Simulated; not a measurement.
In doubt: masses and optical values from hybrid runs of this build are listed as unsure (in some of the runs), which bears on the screening that GW takes from such a start.

Consider MoSTe/MoSTe (bilayer of trigonal-prismatic sheets).

The cell holds 6 atoms: 2 Mo, 2 S and 2 Te. Cell: a = 3.326 Å, b = 3.326 Å, c = 43.700 Å, α = 90.0°, β = 90.0°, γ = 120.0°. Regions: layer 1 (MoSTe), 3 atoms (1 Mo, 1 S and 1 Te); layer 2 (MoSTe), 3 atoms (1 Mo, 1 S and 1 Te). Vacuum lies along c.

```xyz
6
Lattice="3.3256 0.0000 0.0000 -1.6628 2.8800 0.0000 0.0000 0.0000 43.7000" Properties=species:S:1:pos:R:3
Mo    0.0000    1.9200   18.6377
S     1.6628    0.9600   20.1136
Te    1.6628    0.9600   16.7265
Mo    0.0000    1.9200   25.0623
S     1.6628    0.9600   23.5864
Te    1.6628    0.9600   26.9735
```

The structure was relaxed with PBE-D3(BJ). The runs that relaxed it are not among those shown. Spin-orbit coupling is left out unless a run names it.

Gaps computed with an electronic-structure code without a self-energy: HSE06 0.98 eV.

**Question.** What gap should G0W0 on HSE06 give (6×6×1 mesh, 286 empty bands, screening to 45 eV, PAW set soft_1 files)?

About 1.09 eV: on its mesh the run moves the gap from 1.03 eV by +0.12 eV, and the mesh misses the edges by 0.05 eV. Bands and cutoff are finite, so the gap is not at the basis limit. The miss can reach some tenths of an eV and take either sign; the mesh is an error of its own. The mesh in the plane is coarse for a sheet; gap and any exciton binding can still move on denser ones. The many-body steps are scalar-relativistic: spin-orbit coupling is not in them.

Run times and hardware (HSE06, TeMoS, 6 atoms, k-mesh 6×6×1, cutoff 420 eV), all on 8 threads of Arm Neoverse V1, shared host:

| run | empty bands | screening cutoff | frequencies | wall time |
| --- | --- | --- | --- | --- |
| SCF and bands | – | – | – | 88 s |
| G0W0 | 286 | 45 eV | contour deformation | 5.9 min |

[Paths, hosts, dates, memory and timing lines, banners, echoed tables and standing remarks are left out of the program output.]

[Logs are printed without paths, hosts, clocks, repeated set-up lines and the standing remarks that a program may print on its own settings, such as how far it seeks lower states.]

[Runs of the session that timed out or met a known fault of the program may be left out.]

[Cells called generated may have been cut or substituted from an entry of the Crystallography Open Database or the Materials Project.]

[Hosts, paths, dates, database ids (printed as entryN), source tags and the programs' standing remarks are cut or masked in the printed files.]
